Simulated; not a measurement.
Records of electronic-structure calculations.

```cif
data_agau
_symmetry_space_group_name_H-M 'P 1'
_symmetry_Int_Tables_number 1
_cell_length_a 2.8894
_cell_length_b 2.8894
_cell_length_c 62.8173
_cell_angle_alpha 90.000
_cell_angle_beta 90.000
_cell_angle_gamma 90.000
_cell_volume 524.43
loop_
_atom_site_label
_atom_site_type_symbol
_atom_site_fract_x
_atom_site_fract_y
_atom_site_fract_z
_atom_site_occupancy
Ag1 Ag 0.00000 0.00000 0.11143 1
Ag2 Ag 0.50000 0.50000 0.14396 1
Ag3 Ag 0.00000 0.00000 0.17648 1
Ag4 Ag 0.50000 0.50000 0.20901 1
Ag5 Ag 0.00000 0.00000 0.24153 1
Ag6 Ag 0.50000 0.50000 0.27406 1
Ag7 Ag 0.00000 0.00000 0.30658 1
Ag8 Ag 0.50000 0.50000 0.33911 1
Ag9 Ag 0.00000 0.00000 0.37163 1
Ag10 Ag 0.50000 0.50000 0.40415 1
Ag11 Ag 0.00000 0.00000 0.43668 1
Ag12 Ag 0.50000 0.50000 0.46920 1
Au13 Au 0.50000 0.50000 0.53288 1
Au14 Au 0.00000 0.00000 0.56522 1
Au15 Au 0.50000 0.50000 0.59755 1
Au16 Au 0.00000 0.00000 0.62989 1
Au17 Au 0.50000 0.50000 0.66222 1
Au18 Au 0.00000 0.00000 0.69456 1
Au19 Au 0.50000 0.50000 0.72689 1
Au20 Au 0.00000 0.00000 0.75923 1
Au21 Au 0.50000 0.50000 0.79156 1
Au22 Au 0.00000 0.00000 0.82390 1
Au23 Au 0.50000 0.50000 0.85623 1
Au24 Au 0.00000 0.00000 0.88857 1
_calc_subject 'I(V) of Ag(100) / 4.0 Å vacuum / Au(100)'
_calc_method 'plane-wave DFT, LDA, PAW files; density and current solved under bias between two reservoirs (Landauer), atoms on ideal sites; PAW set soft_1 (and 2 further levels or steps)'
_calc_program 'unnamed code'
_calc_settings_of_one_run 'cutoff 420 eV, 7×7×1 k-mesh, Fermi-Dirac occupations, smearing width 0.1 eV, left face Ag(100), right face Au(100), gap 4 A, plane to plane, PAW set soft 1'
_calc_cost '2 runs, 23 min in all on 4 threads of Intel Xeon Platinum 8488C (Sapphire Rapids), shared host (the runs of this entry)'
_calc_notes 'The program’s warnings: xc potential rough in thin density. On every other k-point the current differs by up to 2.6 % (at 0.3 V), a sign, though no proof, that the mesh serves. Spin-orbit coupling is left out, which matters for Au.'
_calc_conductance_at_0_v '2.3e14 S/m²'
_calc_current_density_at_minus_0p6_v '-1.37e14 A/m²'
_calc_current_density_at_minus_0p3_v '-6.85e13 A/m²'
_calc_current_density_at_0p3_v '6.84e13 A/m²'
_calc_current_density_at_0p6_v '1.36e14 A/m²'
_calc_voltage_drop_at_0p6_v '0.471 V'
```

[Logs are printed without paths, hosts, clocks, repeated set-up lines and the standing remarks that a program may print on its own settings, such as how far it seeks lower states.]

[Hosts, paths, dates, database ids (printed as entryN), source tags and the programs' standing remarks are cut or masked in the printed files.]
